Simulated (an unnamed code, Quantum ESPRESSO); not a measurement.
## ZnSe (001), zinc blende: a film clamped to its substrate

A thin film takes the in-plane lattice of its substrate and is free along the normal. How do the free axis and the stress follow the misfit? The strained cell has c along the film normal; unstrained it is a = 3.9833 Å, b = 3.9833 Å, c = 5.6333 Å, α = 90.00°, β = 90.00°, γ = 90.00°, with 4 atoms.

Calculated with the unnamed code, PBEsol, PAW files of the set soft_1, cutoff 600 eV, Fermi–Dirac smearing 0.02 eV, k-mesh 7×7×5, no spin polarisation, no spin-orbit coupling.

Relaxed positions at 0 %:

```csv
atom,x,y,z
Se,0.5000,0.0000,0.7500
Se,0.0000,0.5000,0.2500
Zn,0.0000,0.0000,0.0000
Zn,0.5000,0.5000,0.5000
```

```
ε∥ (%)   a (Å)   c (Å)  ε⊥ (%)  σ (GPa, tension positive)
    −3  3.8638  5.8301   3.494                      −2.63
    −1  3.9435  5.6998   1.181                      −0.84
     0  3.9833  5.6333   0.000                      −0.02
     1  4.0232  5.5652  −1.208                       0.75
     2  4.0630  5.4961  −2.436                       1.46
     3  4.1028  5.4255  −3.689                       2.13
```

**Question.** A film of this kind shows the reflection with d = c/4 at 2θ = 64.611° (Cu Kα1, λ = 1.5406 Å). What are its in-plane strain and stress?

Least squares with y = y0 + y1 ε + y2 ε² (ε in %) gives ε⊥ = −0.002 + (−1.1967) ε + (−0.0106) ε² and σ = −0.02 + (0.793) ε + (−0.026) ε² GPa. The linear terms put the ratio of free to applied strain at −1.197 and the biaxial modulus at 79 GPa.

Bragg's law gives c = 4λ/(2 sin θ) = 5.7654 Å, so ε⊥ = 2.344 %. Solving the quadratic for the root near zero gives ε∥ = −2.00 % and σ = −1.71 GPa. The run was made at −2 % and its stress is −1.71 GPa.

For a cubic crystal strained in (001), ε⊥/ε∥ = −R with R = 2C12/C11, the modulus is C11 + C12 − 2C12²/C11 = C11(1 + R/2 − R²/2), so C11 = 90 GPa and C12 = 54 GPa.

The negative ε² term means that the crystal stiffens in compression and softens in tension.

The same fit over all rows at other levels or in other programs gives the strain ratio = −1.193 with PBEsol (Quantum ESPRESSO, GBRV).

Wall times in the study that this comes from, which may hold more runs than are used here (PBEsol, ZnSe), on shared hosts:

| program | run | atoms | k-mesh | cutoff | hardware | runs | wall time |
| --- | --- | --- | --- | --- | --- | --- | --- |
| unnamed code | cell relaxation | 2 | 9×9×9 | 600 eV | 8 threads of Arm Neoverse N1 | 1 | 6.3 s |
| unnamed code | cell relaxation and bands | 4 | 7×7×5 | 600 eV | 8 threads of Arm Neoverse N1 | 7 | 19 to 36 s each |

[Logs are printed without paths, hosts, clocks, repeated set-up lines and the standing remarks that a program may print on its own settings, such as how far it seeks lower states.]

[This study's Quantum ESPRESSO runs used version 7.5.]
